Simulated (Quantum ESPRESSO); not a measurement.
# Strain and the band edges of LuInN2 (invented, started as alpha-NaFeO2)

What does a small strain do to the gap and valleys of LuInN2 (invented, started as alpha-NaFeO2)? The cell was relaxed beforehand at this level; its volume lies 10.8 % over that of the starting entry.

Calculated with Quantum ESPRESSO 7.5; DFT PBE, scalar-relativistic, plane waves, SSSP efficiency pseudopotentials.

## Step 1: Set-up

It takes space group R-3m (No. 166, trigonal). Conventional cell: a = 3.387 Å, b = 3.387 Å, c = 16.082 Å, α = 90.00°, β = 90.00°, γ = 120.00°. Nearest to In lie 6 N at 2.38 Å. Nearest to Lu lie 6 N at 2.36 Å. Nearest to N lie 3 Lu at 2.36 Å and 3 In at 2.38 Å. Farther neighbours and most contacts between anions are not listed.

## Step 2: Ground state

The self-consistent density of the unstrained cell, on which its band runs build.

File scf.in:

```
 &control
    calculation='scf',
    prefix='x',
    outdir='./tmp',
    pseudo_dir='./pseudo',
    tprnfor=.true.,
    tstress=.true.,
 /
 &system
    ibrav=0,
    nat=4,
    ntyp=3,
    ecutwfc=60.0,
    ecutrho=480.0,
    occupations='fixed',
    nbnd=26,
 /
 &electrons
    conv_thr=1.0d-12,
    mixing_beta=0.7,
    electron_maxstep=100,
 /
ATOMIC_SPECIES
 In    114.8180  In.upf
 Lu    174.9668  Lu.upf
 N      14.0070  N.upf
CELL_PARAMETERS angstrom
     1.693300925    0.977627745    5.360695482
    -1.693300925    0.977627745    5.360695482
     0.000000000   -1.955255490    5.360695482
ATOMIC_POSITIONS crystal
 In     0.000000000   0.000000000   0.000000000
 Lu     0.500000000   0.500000000   0.500000000
 N      0.248737837   0.248737837   0.248737837
 N      0.751262163   0.751262163   0.751262163
K_POINTS automatic
 9 9 9 0 0 0
```

Command:

```console
$ OMP_NUM_THREADS=1 mpirun -n 4 pw.x -nk 4 -in scf.in > scf.out
```

Log:

```text
Program PWSCF v.7.5

     This program is part of the open-source Quantum ESPRESSO suite
     for quantum simulation of materials; please cite
         "P. Giannozzi et al., J. Phys.:Condens. Matter 21 395502 (2009);
         "P. Giannozzi et al., J. Phys.:Condens. Matter 29 465901 (2017);
         "P. Giannozzi et al., J. Chem. Phys. 152 154105 (2020);
     in publications or presentations arising from this work. More details at

     file In.upf: wavefunction(s)  5S renormalized
[...]
Total force =     0.000061     Total SCF correction =     0.000000

     Computing stress (Cartesian axis) and pressure

          total   stress  (Ry/bohr**3)                   (kbar)     P=       -0.09
  -0.00000097  -0.00000000   0.00000000           -0.14       -0.00        0.00
  -0.00000000  -0.00000097   0.00000000           -0.00       -0.14        0.00
   0.00000000   0.00000000   0.00000009            0.00        0.00        0.01

     Writing all to output data dir ./tmp/x.save/ :
     XML data file, charge density, pseudopotentials, collected wavefunctions

   JOB DONE.
[key lines of the parts left out:]
!    total energy              =   -1265.59867741 Ry
convergence has been achieved in  15 iterations
```

It took 68 s on 4 MPI ranks of Intel Xeon 6975P-C (Granite Rapids), shared host; peak memory 0.27 GiB; 4.5 min of CPU time.

This step gave:

```yaml
free_energy: -17219.3472 eV
energy_per_atom: -4304.8368 eV
volume_per_atom: 13.31 Å³
pressure: -0.009000 GPa
gap_on_the_ground_state_mesh: 1.210 eV
```

At this level the gap is 1.21 eV on the k-mesh of the self-consistent run, which can miss the band edges.

## Step 3: Curvature at the band edges

The curvature is taken from levels at small steps around each extremum, in 13 directions and at two step lengths.

File bands.in:

```
 &control
  verbosity = 'high'
    calculation='bands',
    prefix='x',
    outdir='./tmp',
    pseudo_dir='./pseudo',
 /
 &system
  nbnd = 34
    ibrav=0,
    nat=4,
    ntyp=3,
    ecutwfc=60.0,
    ecutrho=480.0,
    occupations='fixed',
 /
 &electrons
  diago_full_acc = .true.
  diago_thr_init = 1.0d-9
    conv_thr=1.0d-12,
    mixing_beta=0.7,
    electron_maxstep=100,
 /
ATOMIC_SPECIES
 In    114.8180  In.upf
 Lu    174.9668  Lu.upf
 N      14.0070  N.upf
CELL_PARAMETERS angstrom
     1.693300925    0.977627745    5.360695482
    -1.693300925    0.977627745    5.360695482
     0.000000000   -1.955255490    5.360695482
ATOMIC_POSITIONS crystal
 In     0.000000000   0.000000000   0.000000000
 Lu     0.500000000   0.500000000   0.500000000
 N      0.248737837   0.248737837   0.248737837
 N      0.751262163   0.751262163   0.751262163
K_POINTS crystal
 159
   0.000000000  0.000000000  0.000000000 1
   0.002155978 -0.002155978  0.000000000 1
   0.001244754  0.001244754 -0.002489509 1
   0.006825449  0.006825449  0.006825449 1
   0.002404681 -0.000644332 -0.001760348 1
   0.000644332 -0.002404681  0.001760348 1
   0.006350828  0.003301815  0.004826322 1
  -0.003301815 -0.006350828 -0.004826322 1
      [... 151 more points cut here ...]
```

Command:

```console
$ OMP_NUM_THREADS=1 mpirun -n 4 pw.x -nk 4 -in bands.in > bands.out
```

Log:

```text
[banner, memory and clock lines left out]
Program PWSCF v.7.5

     file In.upf: wavefunction(s)  5S renormalized
     file Lu.upf: wavefunction(s)  6S 0P 5D 0D 0F renormalized

     Atomic positions and unit cell read from directory:
     ./tmp/x.save/

     Message from routine setup:
     using ibrav=0 with symmetry is DISCOURAGED, use correct ibrav instead

     G-vector sticks info

     bravais-lattice index     =            0
     lattice parameter (alat)  =      10.7830  a.u.
     unit-cell volume          =     359.3161 (a.u.)^3
[...]
k = 0.0073-0.0000 0.0000 (  2827 PWs)   bands (ev):

[...]
24.3839  24.5592

          k =-0.0000 0.0073-0.0000 (  2827 PWs)   bands (ev):

[...]
24.3839  24.5592

          k =-0.0000-0.0000 0.0073 (  2827 PWs)   bands (ev):

[...]
24.3849  24.5561

     [... levels at further points cut ...]
          k =-0.0832 0.1748-0.0419 (  2818 PWs)   bands (ev):

[...]
11.4926  11.4947  11.5470  12.4979  12.8252  13.6813  14.2325  14.6409
    16.6821  18.7642  19.5370  19.8063  20.0743  22.5663  23.1448  23.9162
    24.8146  24.8684

     XML data file, pseudopotentials, collected wavefunctions
```

Elapsed: 64 s, on 4 MPI ranks; peak memory 0.23 GiB; 4.3 min of CPU time.

This step gave:

```
gap                             : 1.201 eV
least direct gap at the extrema : 1.376 eV
```

Principal masses from central differences at 0.008 and 0.03 1/Å; none where several bands meet, where no mass tensor could be fitted or where the gap at the point is too small for a parabola; 0.04 and 0.08 1/Å away from Γ, extrapolated to zero step, since the plane-wave count jumps with k. Band extrema:

| band | point | k1 | k2 | k3 | valleys in the zone | degeneracy | E - E_VBM (eV) | direct gap there (eV) | m1 (m_e) | m2 (m_e) | m3 (m_e) | DOS mass of one valley (m_e) | conductivity mass (m_e) | non-parabolicity (1/eV) |
| --- | --- | --- | --- | --- | --- | --- | --- | --- | --- | --- | --- | --- | --- | --- |
| conduction | Γ | 0 | 0 | 0 | 1 | 1 | 1.201 | 1.376 | 0.122 | 0.145 | 0.145 | 0.137 | 0.136 | - |
| valence | T | -0.5 | -0.5 | 0.5 | 1 | 2 | 0 | 2.896 | - | - | - | - | - | - |
| valence | Γ-S_0 0.22 | 0 | 0.0743 | -0.0743 | 6 | 1 | -0.0059 | 2.261 | 0.32 | 0.619 | 3.2 | 0.859 | 0.594 | - |

The refined gap is 1.201 eV, 9 meV under the value on the ground-state mesh, which misses an extremum. Spin–orbit coupling is left out, and with these heavy atoms it can move the edges and change the masses.

## Step 4: Ground state of the strained cell: uniform, +1 %

Uniform scaling of the cell gives the volume potentials and the stiffness against it.

The cell differs from the one that the last finished run ended in (a 5.706 → 5.763 Å, b 5.706 → 5.763 Å, c 5.706 → 5.763 Å).

File relax.in:

```
 &control
    calculation='relax',
    prefix='x',
    outdir='./tmp',
    pseudo_dir='./pseudo',
    tprnfor=.true.,
    tstress=.true.,
    forc_conv_thr=1.5d-04,
    etot_conv_thr=1.0d-06,
    nstep=40,
 /
 &system
    ibrav=0,
    nat=4,
    ntyp=3,
    ecutwfc=60.0,
    ecutrho=480.0,
    occupations='fixed',
    nbnd=26,
 /
 &electrons
    conv_thr=1.0d-10,
    mixing_beta=0.7,
    electron_maxstep=100,
 /
 &ions
 /
ATOMIC_SPECIES
 In    114.8180  In.upf
 Lu    174.9668  Lu.upf
 N      14.0070  N.upf
CELL_PARAMETERS angstrom
     1.710233935    0.987404023    5.414302437
    -1.710233935    0.987404023    5.414302437
     0.000000000   -1.974808045    5.414302437
ATOMIC_POSITIONS crystal
 In     0.000000000   0.000000000   0.000000000
 Lu     0.500000000   0.500000000   0.500000000
 N      0.248737837   0.248737837   0.248737837
 N      0.751262163   0.751262163   0.751262163
K_POINTS automatic
 6 6 6 0 0 0
```

Command:

```console
$ OMP_NUM_THREADS=1 mpirun -n 4 pw.x -nk 4 -in relax.in > relax.out
```

Log:

```text
[banner, memory and clock lines left out]
Program PWSCF v.7.5

     file In.upf: wavefunction(s)  5S renormalized
     file Lu.upf: wavefunction(s)  6S 0P 5D 0D 0F renormalized
     Message from routine setup:
     using ibrav=0 with symmetry is DISCOURAGED, use correct ibrav instead

     G-vector sticks info

     bravais-lattice index     =            0
     lattice parameter (alat)  =      10.8909  a.u.
     unit-cell volume          =     370.2037 (a.u.)^3
[...]
bfgs converged in   5 scf cycles and   4 bfgs steps
     (criteria: energy <  1.0E-06 Ry, force <  1.5E-04 Ry/Bohr)

     End of BFGS Geometry Optimization

     Final energy             =   -1265.5966332674 Ry

     File ./tmp/x.bfgs deleted, as requested
Begin final coordinates

ATOMIC_POSITIONS (crystal)
[...]
N                0.2485238454        0.2485238454        0.2485238454
N                0.7514761546        0.7514761546        0.7514761546
End final coordinates

     XML data file, charge density, pseudopotentials, collected wavefunctions
[key lines of the parts left out:]
!    total energy              =   -1265.59663327 Ry
convergence has been achieved in   3 iterations
```

Run time: 1.8 min. Hardware: 4 MPI ranks; peak memory 0.26 GiB; 7.2 min of CPU time.

Hardly anything moved in the relaxation; the energy changed by under 0.2 meV an atom.

## Step 5: Strained cell: uniform, +1 %

The levels at the band extrema in this cell.

File bands.in:

```
 &control
  verbosity = 'high'
    calculation='bands',
    prefix='x',
    outdir='./tmp',
    pseudo_dir='./pseudo',
 /
 &system
  nbnd = 32
    ibrav=0,
    nat=4,
    ntyp=3,
    ecutwfc=60.0,
    ecutrho=480.0,
    occupations='fixed',
 /
 &electrons
  diago_full_acc = .true.
  diago_thr_init = 1.0d-9
    conv_thr=1.0d-10,
    mixing_beta=0.7,
    electron_maxstep=100,
 /
 ATOMIC_SPECIES
 In    114.8180  In.upf
 Lu    174.9668  Lu.upf
 N      14.0070  N.upf
CELL_PARAMETERS angstrom
     1.710233935    0.987404023    5.414302437
    -1.710233935    0.987404023    5.414302437
     0.000000000   -1.974808045    5.414302437
ATOMIC_POSITIONS crystal
 In     0.000000000   0.000000000   0.000000000
 Lu     0.500000000   0.500000000   0.500000000
 N      0.248523845   0.248523845   0.248523845
 N      0.751476155   0.751476155   0.751476155
K_POINTS crystal
 2
   0.000000000  0.000000000  0.000000000 1
   0.500000000  0.500000000  0.500000000 1
```

Command:

```console
$ OMP_NUM_THREADS=1 mpirun -n 4 pw.x -nk 4 -in bands.in > bands.out
```

Log:

```text
[banner, memory and clock lines left out]
Program PWSCF v.7.5

     file In.upf: wavefunction(s)  5S renormalized
     file Lu.upf: wavefunction(s)  6S 0P 5D 0D 0F renormalized

     Atomic positions and unit cell read from directory:
     ./tmp/x.save/

     Message from routine setup:
     using ibrav=0 with symmetry is DISCOURAGED, use correct ibrav instead

     Message from routine divide_et_impera:
     suboptimal parallelization: some nodes have no k-points

     G-vector sticks info

     bravais-lattice index     =            0
[...]
ethr =  1.00E-09,  avg # of iterations = 53.5

     End of band structure calculation

          k = 0.0000 0.0000 0.0000 (  2893 PWs)   bands (ev):

   -40.5495 -11.4331 -11.0386 -11.0386  -0.2111   0.3116   0.3623   0.3623
     0.5022   0.5022   1.8213   8.4290  10.7006  10.7161  10.7161  10.8119
    10.8703  10.8703  10.9372  12.4006  12.4006  13.8437  13.8437  13.9862
[...]
k = 0.0000 0.0000 0.5322 (  2828 PWs)   bands (ev):

[...]
10.8726  10.9373  11.0174  11.3311  12.1688  12.1688  14.1524  14.1524
    16.9853  17.6762  18.7518  18.7518  19.6709  21.3373  21.3373  23.2865

     XML data file, pseudopotentials, collected wavefunctions
```

It took 4 s on 4 MPI ranks; peak memory 0.23 GiB; 15 s of CPU time.

From the highest filled level of the list; bands 1 to 24 are filled. Levels at the listed points:

| k1 | k2 | k3 | band 22 (eV) | band 23 (eV) | band 24 (eV) | band 25 (eV) | band 26 (eV) | band 27 (eV) |
| --- | --- | --- | --- | --- | --- | --- | --- | --- |
| 0 | 0 | 0 | -0.3087 | -0.3087 | -0.1662 | 1.006 | 4.245 | 4.731 |
| 0.5 | 0.5 | 0.5 | -1.984 | 0 | 0 | 2.833 | 3.524 | 4.599 |

## Step 6: Ground state of the strained cell: uniform, -1 %

The opposite sign, so that central differences cancel the even orders.

The cell differs from the one that the last finished run ended in (a 5.763 → 5.649 Å, b 5.763 → 5.649 Å, c 5.763 → 5.649 Å).

relax.in: that of step 4 with these lines changed.

```diff
@@ -32,5 +32,5 @@
 CELL_PARAMETERS angstrom
-     1.710233935    0.987404023    5.414302437
-    -1.710233935    0.987404023    5.414302437
-     0.000000000   -1.974808045    5.414302437
+     1.676367916    0.967851468    5.307088527
+    -1.676367916    0.967851468    5.307088527
+     0.000000000   -1.935702935    5.307088527
 ATOMIC_POSITIONS crystal
```

Command:

```console
$ OMP_NUM_THREADS=1 mpirun -n 4 pw.x -nk 4 -in relax.in > relax.out
```

Log:

```text
[banner, memory and clock lines left out]
Program PWSCF v.7.5

     file In.upf: wavefunction(s)  5S renormalized
     file Lu.upf: wavefunction(s)  6S 0P 5D 0D 0F renormalized
     Message from routine setup:
     using ibrav=0 with symmetry is DISCOURAGED, use correct ibrav instead

     G-vector sticks info

     bravais-lattice index     =            0
     lattice parameter (alat)  =      10.6752  a.u.
     unit-cell volume          =     348.6440 (a.u.)^3
[...]
bfgs converged in   5 scf cycles and   4 bfgs steps
     (criteria: energy <  1.0E-06 Ry, force <  1.5E-04 Ry/Bohr)

     End of BFGS Geometry Optimization

     Final energy             =   -1265.5959920684 Ry

     File ./tmp/x.bfgs deleted, as requested
Begin final coordinates

ATOMIC_POSITIONS (crystal)
[...]
N                0.2489400512        0.2489400512        0.2489400512
N                0.7510599488        0.7510599488        0.7510599488
End final coordinates

     XML data file, charge density, pseudopotentials, collected wavefunctions
[key lines of the parts left out:]
!    total energy              =   -1265.59599207 Ry
convergence has been achieved in   3 iterations
```

Elapsed: 1.7 min, on 4 MPI ranks; peak memory 0.25 GiB; 6.7 min of CPU time.

Hardly anything moved in the relaxation; the energy changed by under 0.2 meV an atom.

## Step 7: Strained cell: uniform, -1 %

bands.in: that of step 5 with these lines changed.

```diff
@@ -28,5 +28,5 @@
 CELL_PARAMETERS angstrom
-     1.710233935    0.987404023    5.414302437
-    -1.710233935    0.987404023    5.414302437
-     0.000000000   -1.974808045    5.414302437
+     1.676367916    0.967851468    5.307088527
+    -1.676367916    0.967851468    5.307088527
+     0.000000000   -1.935702935    5.307088527
 ATOMIC_POSITIONS crystal
@@ -34,4 +34,4 @@
  Lu     0.500000000   0.500000000   0.500000000
- N      0.248523845   0.248523845   0.248523845
- N      0.751476155   0.751476155   0.751476155
+ N      0.248940051   0.248940051   0.248940051
+ N      0.751059949   0.751059949   0.751059949
 K_POINTS crystal
```

Command:

```console
$ OMP_NUM_THREADS=1 mpirun -n 4 pw.x -nk 4 -in bands.in > bands.out
```

Log:

```text
[banner, memory and clock lines left out]
Program PWSCF v.7.5

     file In.upf: wavefunction(s)  5S renormalized
     file Lu.upf: wavefunction(s)  6S 0P 5D 0D 0F renormalized

     Atomic positions and unit cell read from directory:
     ./tmp/x.save/

     Message from routine setup:
     using ibrav=0 with symmetry is DISCOURAGED, use correct ibrav instead

     Message from routine divide_et_impera:
     suboptimal parallelization: some nodes have no k-points

     G-vector sticks info

     bravais-lattice index     =            0
[...]
ethr =  1.00E-09,  avg # of iterations = 50.0

     End of band structure calculation

          k = 0.0000 0.0000 0.0000 (  2743 PWs)   bands (ev):

   -39.2715 -10.2351  -9.7491  -9.7491   0.4920   1.4029   1.4583   1.4583
     1.6339   1.6339   2.7998   9.3145  11.9121  11.9358  11.9358  12.0706
    12.1390  12.1390  12.2150  13.3792  13.3792  14.9221  14.9221  15.1019
[...]
k = 0.0000 0.0000 0.5322 (  2754 PWs)   bands (ev):

[...]
12.1420  12.1420  12.2150  12.6434  13.0969  13.0969  15.2883  15.2883
    18.2328  19.1854  19.9455  19.9455  21.0433  22.7178  22.7178  24.6913

     XML data file, pseudopotentials, collected wavefunctions
```

Run time: 4.3 s. Hardware: 4 MPI ranks; peak memory 0.22 GiB; 16 s of CPU time.

From the highest filled level of the list; bands 1 to 24 are filled. Levels at the listed points:

| k1 | k2 | k3 | band 22 (eV) | band 23 (eV) | band 24 (eV) | band 25 (eV) | band 26 (eV) | band 27 (eV) |
| --- | --- | --- | --- | --- | --- | --- | --- | --- |
| 0 | 0 | 0 | -0.3662 | -0.3662 | -0.1864 | 1.399 | 4.422 | 4.806 |
| 0.5 | 0.5 | 0.5 | -2.191 | 0 | 0 | 2.944 | 3.897 | 4.657 |

## Step 8: Ground state of the strained cell: along x, +1 %

A stretch along x gives the potentials and stresses for that axis.

The cell differs from the one that the last finished run ended in (a 5.649 → 5.711 Å, b 5.649 → 5.711 Å, c 5.649 → 5.706 Å, γ 34.5 → 34.8°).

relax.in: that of step 6 with these lines changed.

```diff
@@ -32,5 +32,5 @@
 CELL_PARAMETERS angstrom
-     1.676367916    0.967851468    5.307088527
-    -1.676367916    0.967851468    5.307088527
-     0.000000000   -1.935702935    5.307088527
+     1.710233935    0.977627745    5.360695482
+    -1.710233935    0.977627745    5.360695482
+     0.000000000   -1.955255490    5.360695482
 ATOMIC_POSITIONS crystal
```

Command:

```console
$ OMP_NUM_THREADS=1 mpirun -n 4 pw.x -nk 4 -in relax.in > relax.out
```

Log:

```text
[banner, memory and clock lines left out]
Program PWSCF v.7.5

     file In.upf: wavefunction(s)  5S renormalized
     file Lu.upf: wavefunction(s)  6S 0P 5D 0D 0F renormalized
     Message from routine setup:
     using ibrav=0 with symmetry is DISCOURAGED, use correct ibrav instead

     G-vector sticks info

     bravais-lattice index     =            0
     lattice parameter (alat)  =      10.7926  a.u.
     unit-cell volume          =     362.9092 (a.u.)^3
[...]
bfgs converged in   6 scf cycles and   5 bfgs steps
     (criteria: energy <  1.0E-06 Ry, force <  1.5E-04 Ry/Bohr)

     End of BFGS Geometry Optimization

     Final energy             =   -1265.5978441832 Ry

     File ./tmp/x.bfgs deleted, as requested
Begin final coordinates

ATOMIC_POSITIONS (crystal)
[...]
N                0.2480915257        0.2480915257        0.2497450421
N                0.7519084743        0.7519084743        0.7502549579
End final coordinates

     XML data file, charge density, pseudopotentials, collected wavefunctions
[key lines of the parts left out:]
!    total energy              =   -1265.59784418 Ry
convergence has been achieved in   6 iterations
```

Run time: 3.5 min. Hardware: 4 MPI ranks; peak memory 0.27 GiB; 14 min of CPU time.

No atom moved by 0.005 Å in the relaxation.

[end of part 1 of 2]

[Launcher and loader lines and one remark on files are left out of these logs.]

[Logs are printed without paths, hosts, clocks, repeated set-up lines and the standing remarks that a program may print on its own settings, such as how far it seeks lower states.]

[Hosts, paths, dates, database ids (printed as entryN), source tags and the programs' standing remarks are cut or masked in the printed files.]
